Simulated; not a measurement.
# What Te2As (built on the sites of a database entry of BiO2) distorts into

Aim: this structure of Te2As (built on the sites of a database entry of BiO2) is to be tested for unstable modes, and one is followed downhill.

Main program and level: unnamed code; DFT LDA, scalar-relativistic, plane waves, PAW.

The structure was built from a prototype and need not be the compound's stable phase.

### 1. The structure

It takes space group Fm-3m (No. 225, cubic). The conventional cell has a = 6.936 Å, b = 6.936 Å, c = 6.936 Å, α = 90.00°, β = 90.00°, γ = 90.00°. Nearest to As lie 8 Te at 3.00 Å. Nearest to Te lie 4 As at 3.00 Å. Farther neighbours and most contacts between anions are not listed.

### 2. The dispersion

The cell comes from relaxations at this level that are not shown. Stability and thermal properties need the whole zone. Linear response on a 2×2×2 q mesh gives force constants as far as a supercell of that size would.

input.yaml

```yaml
crystal:
  lattice:
    - [0.0, 3.4682328996, 3.4682328996]
    - [3.4682328996, 0.0, 3.4682328996]
    - [3.4682328996, 3.4682328996, 0.0]
  atoms:
    - { symbol: As, position: [0.0, 0.0, 0.0] }
    - { symbol: Te, position: [0.75, 0.75, 0.75] }
    - { symbol: Te, position: [0.25, 0.25, 0.25] }
kpoints:
  mp_grid: { grid: [10, 10, 10] }
hamiltonian:
  xc: lda
scf:
  occupations: { method: methfessel_paxton, width: 0.15 }
output:
  eigenvalues: true
phonons:
  method: dfpt
  qmesh: [2, 2, 2]
  temperatures: { t_max: 1000, t_step: 50 }
  qpath:
    path:
      - [[0.0, 0.0, 0.0], [0.5, 0.0, 0.5], [0.625, 0.25, 0.625]]
      - [[0.375, 0.375, 0.75], [0.0, 0.0, 0.0], [0.5, 0.5, 0.5], [0.5, 0.25, 0.75], [0.5, 0.0, 0.5]]
    npoints: 10
```

Command:

```bash
$ dft run input.yaml --threads 8 --pin off --max-ram 14336MiB --backend cpu --events-out ev --progress --plain --runs-dir out
```

Numbers of over 12 decimals in the logs are rounded to 6 here.

Output:

```text
Engine: dft, aarch64-unknown-linux-gnu
Pseudopotentials: kind: paw
Pseudopotential: As, paw, valence charge 15, recommended cutoff 420 eV (normal), As.paw
Pseudopotential: Te, paw, valence charge 16, recommended cutoff 420 eV (normal), Te.paw
Functional definition: SPW92
  exchange = slater_x
  correlation = pw_c
Crystal: 3 atoms, lattice volume = 83.436 Å³
Basis set: ecut = 420 eV, 1639 PW (Γ), exchange–correlation on 72×72×72 points (8 copies of the dense FFT grid, shifted against one another)
Bands: 29, of which v1, the nominal top of the filled ones, is band 24 counted from 1 (23 counted from 0)
Symmetry: 48 space group operations
k-points: 47 of 1000
Non-local potential: As, projectors of the file, l = 0: 2, l = 1: 2, l = 2: 3, l = 3: 1
Non-local potential: Te, projectors of the file, l = 0: 2, l = 1: 2, l = 2: 2, l = 3: 2
PAW form: soft (Blöchl's): semilocal exchange-correlation on the pseudo side does not see the compensation charge
PAW frozen core: As, regenerated for the run's functional, and the local potential with it (the file was generated under x = pbe(κ = 0.804, μ = 0.219515), c = pbe(β = 0.066725))
PAW frozen core: Te, regenerated for the run's functional, and the local potential with it (the file was generated under x = pbe(κ = 0.804, μ = 0.219515), c = pbe(β = 0.066725))
PAW one-centre angular grid: As, 590 points (default); XC on 64 Gauss nodes
PAW one-centre angular grid: Te, 590 points (default); XC on 64 Gauss nodes
Initial density: superposition of atomic densities (neutral atoms: chi_scale 0, normalization atom), corrected by the library's trained network
Initial wavefunctions: pseudopotential atomic-orbital guess
Functional: x = slater, c = lda
SCF iter   1: F=—  HF=-18427.063825 eV  |F-HF|=—  |Δ(HF+E_count)|=         —  Δρ=6.42e-3  dr2=5.28e-2  ethr=1.77e-3  ⟨swp⟩=6.6  Hψ=5883  notcnv=0
preconditioner: auto → LDOS  [metal: Δε(μ)=0.044 eV  Ē_g=9.076 eV  σ=0.150 eV  W_gap=0.24  n_scr=14 (ndim 8)  ℏωp=16.8 eV  f_vac=0.052  D(μ)=2.75/eV (n_scr^D=14)  β→1.0]
SCF iter   2: F=—  HF=-18427.047265 eV  |F-HF|=—  |Δ(HF+E_count)|=   1.66e-2  S|Δr|=    0.00e0  Δρ=9.47e-4  dr2=8.55e-4  ethr=1.12e-4  ⟨swp⟩=1.4  Hψ=1757  notcnv=0  defer=1
SCF iter   3: F=—  HF=-18427.047219 eV  |F-HF|=—  |Δ(HF+E_count)|=   4.58e-5  S|Δr|=    0.00e0  Δρ=4.48e-4  dr2=2.21e-4  ethr=1.82e-6  ⟨swp⟩=3.0  Hψ=2878  notcnv=0  defer=1
SCF iter   4: F=—  HF=-18427.046860 eV  |F-HF|=—  |Δ(HF+E_count)|=   3.59e-4  S|Δr|=    0.00e0  Δρ=1.40e-4  dr2=1.25e-5  ethr=4.70e-7  ⟨swp⟩=2.0  Hψ=1964  notcnv=0  defer=1
SCF iter   5: F=—  HF=-18427.046859 eV  |F-HF|=—  |Δ(HF+E_count)|=   1.14e-6  S|Δr|=    0.00e0  Δρ=1.84e-5  dr2=3.72e-7  ethr=2.66e-8  ⟨swp⟩=2.0  Hψ=1958  notcnv=0  defer=1
SCF iter   6: F=—  HF=-18427.046859 eV  |F-HF|=—  |Δ(HF+E_count)|=   5.00e-9  S|Δr|=    0.00e0  Δρ=3.49e-6  dr2=1.09e-8  ethr=7.91e-10  ⟨swp⟩=2.3  Hψ=2420  notcnv=0  defer=1
SCF iter   7: F=—  HF=-18427.046859 eV  |F-HF|=—  |Δ(HF+E_count)|=   1.79e-9  S|Δr|=    0.00e0  Δρ=7.88e-7  dr2=4.13e-10  ethr=2.31e-11  ⟨swp⟩=2.0  Hψ=2438  notcnv=0  defer=1
SCF iter   8: F=—  HF=-18427.046859 eV  |F-HF|=—  |Δ(HF+E_count)|=  2.84e-10  S|Δr|=    0.00e0  Δρ=1.61e-7  dr2=1.51e-11  ethr=1.00e-12  ⟨swp⟩=2.0  Hψ=2439  notcnv=0  defer=1
SCF iter   9: F=-18427.046859 eV  HF=-18427.046859 eV  |F-HF|=3.64e-12  |Δ(HF+E_count)|=    0.00e0  S|Δr|=    0.00e0  Δρ=2.30e-8  dr2=3.15e-13  ethr=1.00e-12  ⟨swp⟩=9.4  Hψ=6391  notcnv=0
SCF 1 converged in 9 iterations: F = -18427.046859 eV  dr2 = 3.15e-13
  greatest PAW one-centre occupation: 0.999 electrons in one spin orbital (limit 2), on the As atom at site 0 (counted from 0), in its partial waves of l = 2
phonons: the bands overlap, so this run is a metal and interpolates without the dipole-dipole term. If the crystal is really an insulator or semiconductor, its LO-TO splitting is missing
NSCF: frozen V_eff on 47 k-points
WARN: eigensolver did not converge in 2 slots of this pass, the one above among them; of largest residual over every band (k=29): 1 band(s) unlocked (lowest unlocked band 28, counted from 0; max residual 3.27e-4 eV among the unlocked bands, 3.27e-4 eV over every band); of lowest unlocked band (k=26): band 28
NSCF: frozen V_eff on 102 k-points
DFPT response loops at q = (0, 0, 0) (fractional): preconditioner auto → Kerker (q_TF=auto, 2.479 Å⁻¹) (partly filled bands, converged f_vac=0.054); β = 1.00, the filter's whole step (`scf.mixing.beta` (0.50) is not read by the response loops under this deck's `scf.mixing.preconditioner`; to damp them name `kerker` or `kerker_dos`, under which they read `scf.mixing.beta`, and type it under 1.00, their step now; both keys bind the ground state too); Broyden in place of MSR1
NSCF: frozen V_eff on 564 k-points
DFPT response loops at q = (0, 0, -0.5) (fractional): mixed as the last ones told, above
NSCF: frozen V_eff on 342 k-points
DFPT response loops at q = (0, -0.5, -0.5) (fractional): mixed as the last ones told, above
SCF converged after 9 iterations
Stability not checked: this state was not tested for a lower state beside it, because cold or Methfessel-Paxton smearing, or corrected tetrahedra, fill the levels in a way that the test cannot read (fill_not_monotonic; see scf.lower_state_search)
Free energy (F): -18427.046859 eV
Harris-Foulkes:  -18427.046859 eV  (|F-HF|=3.64e-12)
Internal energy: -18427.042062 eV  (E = F + TS)
E sigma→0 (E₀):  -18427.045659 eV
Entropy (-TS):   -0.004797 eV (-1.599 meV/atom)
Fermi energy:    10.090676 eV
--- Per-component energies (eV) ---
  E_band       = -739.556710
  E_kinetic    = 466.670018
  E_local      = -4168.072016  (includes V_loc(G=0)·N_el)
  E_nonlocal   = -1275.892505
  E_hartree    = 2530.953377
  E_xc         = -327.378373
  E_vxc        = -289.985062  (∫ρ·V_xc dr)
  E_paw        = -10771.204823  (= ΣΔE_a)
  E_vpaw       = -534.183626  (= ΣTr[D̂ρ^β])
  E_aug_tail   = -0.000290  (compensation charges beyond the density's cutoff)
  E_ewald      = -4885.550002
  E_core_change = 3.432552  (= ΣΔE_core)
  E_smearing   = -0.004797  (= −TS)
  E_closure    = -0.000000  (closes the sum)
  Σ components = -18427.046859   (vs F -18427.046859, Δ=0.00e0)
--- Band table (eV; the first three rows and the last of 47) ---
  k-point 0: bands = [... 20 lower, 6.5760, 6.9472, 6.9472, 6.9472, 11.0469, 11.0469, 11.0469, 14.3117, ... 1 higher]
  k-point 1: bands = [... 20 lower, 6.3321, 7.1930, 7.1930, 7.8311, 10.9414, 10.9626, 10.9626, 14.6932, ... 1 higher]
  k-point 2: bands = [... 20 lower, 6.0765, 7.4542, 7.4542, 8.9371, 10.9034, 10.9272, 10.9272, 15.6255, ... 1 higher]
  k-point 46: bands = [... 20 lower, 7.2361, 7.3652, 10.6870, 10.8355, 11.2878, 11.8783, 12.0797, 15.8743, ... 1 higher]
--- Phonons (Γ-DFPT): 2 representative perturbations + reference (Σ response iterations 6) ---
  ASR residual: 4.795e-5 → 0.000e0 eV/Å²; symmetrization residual: 6.995e-7 eV/Å²
  ASR residual per site (eV/Å²): 4.79e-5 2.18e-5 2.18e-5
  Γ frequencies (cm⁻¹): 0.00 0.00 0.00 50.11 50.11 50.11 84.47 84.47 84.47
--- Phonons (arbitrary-q DFPT): 3 irreducible q on the 2×2×2 mesh ---
  q = [0.0000, 0.0000, 0.0000] (star 1, of the zone-centre solve; hermiticity 7.74e-7, symmetrization 2.30e-11): -0.00 0.00 0.00 50.11 50.11 50.11 84.47 84.47 84.47
  q = [0.0000, 0.0000, -0.5000] (star 4, 2 solved perturbations on 282 of 1000 k-point pairs; hermiticity 8.95e-6, symmetrization 3.28e-11): -51.25 -38.26 -38.26 25.66 25.66 49.34 49.34 75.05 91.95
  q = [0.0000, -0.5000, -0.5000] (star 3, 4 solved perturbations in 546 linear systems a pass and spin channel, the states on 171 of 1000 k-point pairs; hermiticity 3.12e-6, symmetrization 2.81e-12): -72.46 -61.19 -61.19 43.50 43.50 62.92 86.98 86.98 108.26
  sum rule: each row above includes the acoustic sum rule's correction from the zone centre's row sums; it moved no ω² by more than (0.42 cm⁻¹)²
  mesh force constants: q→R imaginary residual 1.12e-16; ASR residual 4.795e-5 → 0.000e0 eV/Å²; symmetrization residual 2.220e-15 eV/Å²
  interpolated dispersion: 62 rows × 9 modes
  density of states and harmonic sums: on the 16×16×16 q-mesh, interpolated from the force constants of a 2×2×2 supercell (no non-analytic term)
  largest difference from the sums on the solved wave vectors: F 1.44e-2 eV, S 4.14e-5 and C_V 1.54e-5 eV/K
  zero-point energy: 0.021617 eV/cell   skipped modes (ω ≤ 0): 431, of them read as no rigid motion or as one in doubt: 428 (3.178e0 modes/cell left out, lowest -72.46 cm⁻¹)   left out of the sums: 3.53e-1 of the cell's modes: C_V's classical limit lies that fraction below 3 k_B per atom; for a crystal, a wire or a layer, F and S can be off by more, and a phonons.interpolated_qmesh denser along its periods is the remedy for the sampling
```

Wall time 52 s (8 threads of Arm Neoverse V1, shared host); peak memory 1.8 GiB; 6.6 min of CPU time.

The column dr2 measures how far the density is from self-consistency, as an energy; F and HF (Harris–Foulkes) agree once it is small.

This step gave:

```
volume per atom                                         : 27.81 Å³
gap on the k-mesh                                       : 0 eV
sum-rule residual before enforcement                    : 4.79e-5 eV/Å²
lowest frequency on the path                            : -72.46 cm⁻¹
point group                                             : m-3m
highest frequency on the path or at a solved wavevector : 108.3 cm⁻¹
highest optical mode at the zone centre (no LO-TO term) : 84.47 cm⁻¹
lowest optical zone-centre mode                         : 50.11 cm⁻¹
lowest mode on the q mesh (acoustic modes at Γ apart)   : -72.46 cm⁻¹
```

Frequencies (cm⁻¹) solved at each irreducible wavevector; negative means imaginary. Frequencies by wavevector, by row:

| q in reciprocal lattice units | star | mode 1 | mode 2 | mode 3 | mode 4 | mode 5 | mode 6 | mode 7 | mode 8 | mode 9 |
| --- | --- | --- | --- | --- | --- | --- | --- | --- | --- | --- |
| 0 0 0 | 1 | 0 | 0 | 0 | 50.1 | 50.1 | 50.1 | 84.5 | 84.5 | 84.5 |
| 0 0 -0.5 | 4 | -51.2 | -38.3 | -38.3 | 25.7 | 25.7 | 49.3 | 49.3 | 75 | 92 |
| 0 -0.5 -0.5 | 3 | -72.5 | -61.2 | -61.2 | 43.5 | 43.5 | 62.9 | 87 | 87 | 108.3 |

Interpolated from a 2×2×2 q mesh. The phonon branches at the labelled points (cm⁻¹):

| point | branch 1 | branch 2 | branch 3 | branch 4 | branch 5 | branch 6 | branch 7 | branch 8 | branch 9 |
| --- | --- | --- | --- | --- | --- | --- | --- | --- | --- |
| Γ | 0 | 0 | 0 | 50 | 50 | 50 | 84 | 84 | 84 |
| halfway | -36 | -36 | 22 | 29 | 29 | 53 | 76 | 84 | 84 |
| X | -72 | -61 | -61 | 44 | 44 | 63 | 87 | 87 | 108 |
| halfway | -70 | -60 | -59 | 37 | 39 | 62 | 85 | 88 | 106 |
| U | -62 | -55 | -53 | 16 | 27 | 61 | 78 | 88 | 101 |
| jump to K | -62 | -55 | -53 | 16 | 27 | 61 | 78 | 88 | 101 |
| halfway | -37 | -20 | 12 | 13 | 47 | 48 | 67 | 71 | 87 |
| Γ | 0 | 0 | 0 | 50 | 50 | 50 | 84 | 84 | 84 |
| halfway | 2 | 6 | 6 | 33 | 33 | 57 | 67 | 67 | 86 |
| L | -51 | -38 | -38 | 26 | 26 | 49 | 49 | 75 | 92 |
| halfway | -53 | -48 | -36 | -28 | -9 | 63 | 64 | 85 | 94 |
| W | -61 | -47 | -46 | -27 | -27 | 71 | 71 | 94 | 98 |
| halfway | -66 | -61 | -54 | 25 | 36 | 63 | 82 | 89 | 104 |
| X | -72 | -61 | -61 | 44 | 44 | 63 | 87 | 87 | 108 |

The phonon branches as a text plot (rows in cm⁻¹):

```
    105 |         *********                                 *****
     97 |        *         **                        *******
     89 |       * ********** ****            ********  *** ******
     82 |*********     ***  ***  ************       ***      **
     74 |  *   *          **   ***  *     **   *****      ***
     67 |   ***             ***** **        ***       **** ***
     59 |        **************  *          ***     ***       ***
     52 |********              *     ****      *****
     44 | ***     *****         ******   ***                   **
     37 |       **     **      *  ***     **                  *
     29 |  **  *        ***      *  *    * *******           **
     22 |    ***         * * **   **              **        *
     14 | ***             * *   ******  ****       **        *
      7 | *                          *  *   *        *
     -1 |*                            **    *
     -8 |                      *                      *
    -16 |    **            *                        *  *   *
    -24 |                   ******           *       *  *** *
    -31 |                    ***             ***      ****
    -39 |      **           *** *             * *********  *
    -46 |       *          *****               *    ******* *
    -54 |        *      *****                   ********   * **
    -61 |         *********                             *********
    -69 |         *******                                     ***
         Γ           X  U|K            Γ         L        W     X
```

Symmetry leaves 3 wavevectors to solve. The lowest mode among them, the acoustic zeros apart, lies at q = (0, -0.5, -0.5) and is imaginary, 72.5i cm⁻¹, so the energy falls along it.

### 3. The mode frozen in, largest atomic shift 0 Å

The mode followed lies at q = (0, -0.5, -0.5) with frequency 61.2i cm⁻¹ and is 2-fold degenerate, one of the unstable modes though not the softest. At small amplitude the distorted cell has space group no. 63 by a symmetry search on the positions. The undistorted cell that holds it gives the zero of energy on the same k mesh.

System of this step: Te2As (built on the sites of a database entry of BiO2). It takes space group Fm-3m (No. 225, cubic). The conventional cell has a = 6.936 Å, b = 6.936 Å, c = 6.936 Å, α = 90.00°, β = 90.00°, γ = 90.00°. As has 8 Te at 3.00 Å nearest. Te has 4 As at 3.00 Å nearest. Farther neighbours and most contacts between anions are not listed.

input.yaml

```yaml
crystal:
  lattice:
    - [0.0, -3.4682328996, -3.4682328996]
    - [0.0, 3.4682328996, -3.4682328996]
    - [6.9364657992, 0.0, 0.0]
  atoms:
    - { symbol: As, position: [0.5, 0.5, 0.5] }
    - { symbol: As, position: [0.0, 0.0, 0.0] }
    - { symbol: Te, position: [0.0, 0.5, 0.25] }
    - { symbol: Te, position: [0.5, 0.0, 0.75] }
    - { symbol: Te, position: [0.0, 0.5, 0.75] }
    - { symbol: Te, position: [0.5, 0.0, 0.25] }
kpoints:
  mp_grid: { grid: [6, 6, 4] }
hamiltonian:
  xc: lda
scf:
  occupations: { method: methfessel_paxton, width: 0.15 }
output:
  forces: true
  stress: true
  eigenvalues: true
```

Output:

```text
[...]
Crystal: 6 atoms, lattice volume = 166.872 Å³
Basis set: ecut = 420 eV, 3299 PW (Γ)
Bands: 57, of which v1, the nominal top of the filled ones, is band 47 counted from 1 (46 counted from 0)
Symmetry: 32 space group operations
[...]
k-points: 30 of 144
[...]
k-point 0: bands = [... 43 lower, 6.9499, 6.9499, 10.1451, 10.5849, 10.5849, 11.0447, 11.0482, 11.0482, ... 6 higher]
  k-point 1: bands = [... 43 lower, 7.8804, 7.8804, 9.8188, 9.9801, 9.9801, 10.1560, 10.5455, 11.3598, ... 6 higher]
  k-point 2: bands = [... 43 lower, 8.6727, 8.9552, 8.9552, 8.9552, 8.9552, 9.4780, 9.4780, 12.0743, ... 6 higher]
  k-point 29: bands = [... 43 lower, 7.4789, 10.5325, 10.5325, 10.8911, 10.8911, 11.2262, 11.2262, 12.0024, ... 6 higher]
[key lines of the parts left out:]
SCF converged after 6 iterations
Free energy (F): -36854.144545 eV
Fermi energy:    10.061488 eV
P = ⅓ Tr σ = -0.1157 GPa (-1.157 kbar)
```

Run time: 2.1 s. Hardware: 8 threads; peak memory 0.73 GiB; 15 s of CPU time.

This step gave:

```yaml
pressure: -0.1157 GPa
energy_from_the_undistorted_cell: 0 meV/atom
```

The run ends at a pressure of -0.12 GPa.

### 4. The mode frozen in, largest atomic shift 0.6 Å

The atoms are moved along the unstable eigenvector, the largest shift by 0.6 Å, with the cell fixed.

input.yaml, the sections that differ from step 3:

```yaml
crystal:
  lattice:
    - [0.0, -3.4682328996, -3.4682328996]
    - [0.0, 3.4682328996, -3.4682328996]
    - [6.9364657992, 0.0, 0.0]
  atoms:
    - { symbol: As, position: [0.5864993813, 0.5864993813, 0.5] }
    - { symbol: As, position: [-0.0864993813, -0.0864993813, 0.0] }
    - { symbol: Te, position: [0.0147349798, 0.4852650202, 0.25] }
    - { symbol: Te, position: [0.4852650202, 0.0147349798, 0.75] }
    - { symbol: Te, position: [0.0147349798, 0.4852650202, 0.75] }
    - { symbol: Te, position: [0.4852650202, 0.0147349798, 0.25] }
# kpoints, hamiltonian, scf, output: as in step 3
```

Output:

```text
[...]
Crystal: 6 atoms, lattice volume = 166.872 Å³
Basis set: ecut = 420 eV, 3299 PW (Γ)
Bands: 57, of which v1, the nominal top of the filled ones, is band 47 counted from 1 (46 counted from 0)
Symmetry: 8 space group operations
[...]
k-points: 39 of 144
[...]
k-point 0: bands = [... 43 lower, 7.2032, 7.5715, 10.2906, 10.5028, 10.6481, 11.1689, 11.2420, 11.3123, ... 6 higher]
  k-point 1: bands = [... 43 lower, 7.8936, 8.1258, 9.9709, 10.1736, 10.3224, 10.3766, 10.5005, 10.9687, ... 6 higher]
  k-point 2: bands = [... 43 lower, 8.0430, 9.1441, 9.1441, 9.2590, 9.2590, 10.2776, 10.2776, 11.1291, ... 6 higher]
  k-point 38: bands = [... 43 lower, 7.7248, 10.3563, 10.3563, 10.4602, 10.4602, 11.1676, 11.1676, 12.3699, ... 6 higher]
[key lines of the parts left out:]
SCF converged after 7 iterations
Free energy (F): -36854.316592 eV
Fermi energy:    9.896176 eV
P = ⅓ Tr σ = 1.7641 GPa (17.641 kbar)
```

Wall time 3.4 s (8 threads); peak memory 0.77 GiB; 25 s of CPU time.

This step gave:

| Item | Value |
| --- | --- |
| pressure | 1.764 GPa |
| energy from the undistorted cell | -28.98 meV/atom |

The energy, extrapolated to zero smearing, is -28.98 meV/atom against the undistorted cell.

The run ends at a pressure of 1.76 GPa, with forces up to 0.14 eV/Å.

### 5. Energy along the mode, all amplitudes (two of the runs are shown above)

An imaginary frequency means negative curvature, so the energy should fall and then rise again as anharmonic terms take over.

Numbers from this step:

```yaml
depth_at_the_lowest_point_sampled: 28.98 meV/atom
largest_atomic_shift_at_that_point: 0.6 Å
```

Table of energy from the parent by largest atomic shift:

| largest atomic shift (Å) | energy from the parent (meV/atom) |
| --- | --- |
| 0.000 | 0 |
| 0.040 | -0.254 |
| 0.080 | -1.03 |
| 0.140 | -3.18 |
| 0.220 | -7.48 |
| 0.320 | -14.4 |
| 0.450 | -23.9 |
| 0.600 | -29.0 |

Displacement at unit largest shift by atom:

| atom | x (Å) | y (Å) | z (Å) | size |
| --- | --- | --- | --- | --- |
| As1 | 0.00 | 0.00 | -1.00 | 1.00 |
| As2 | 0.00 | 0.00 | 1.00 | 1.00 |
| Te3 | 0.00 | -0.17 | 0.00 | 0.17 |
| Te4 | 0.00 | 0.17 | 0.00 | 0.17 |
| Te5 | 0.00 | -0.17 | 0.00 | 0.17 |
| Te6 | 0.00 | 0.17 | 0.00 | 0.17 |

The lowest of the steps tried is the last one, at 0.6 Å, 29.0 meV/atom below the parent; the bottom of the well need not coincide with a step.

(Continued in part 2 of 3.)

[Logs are printed without paths, hosts, clocks, repeated set-up lines and the standing remarks that a program may print on its own settings, such as how far it seeks lower states.]

[Hosts, paths, dates, database ids (printed as entryN), source tags and the programs' standing remarks are cut or masked in the printed files.]
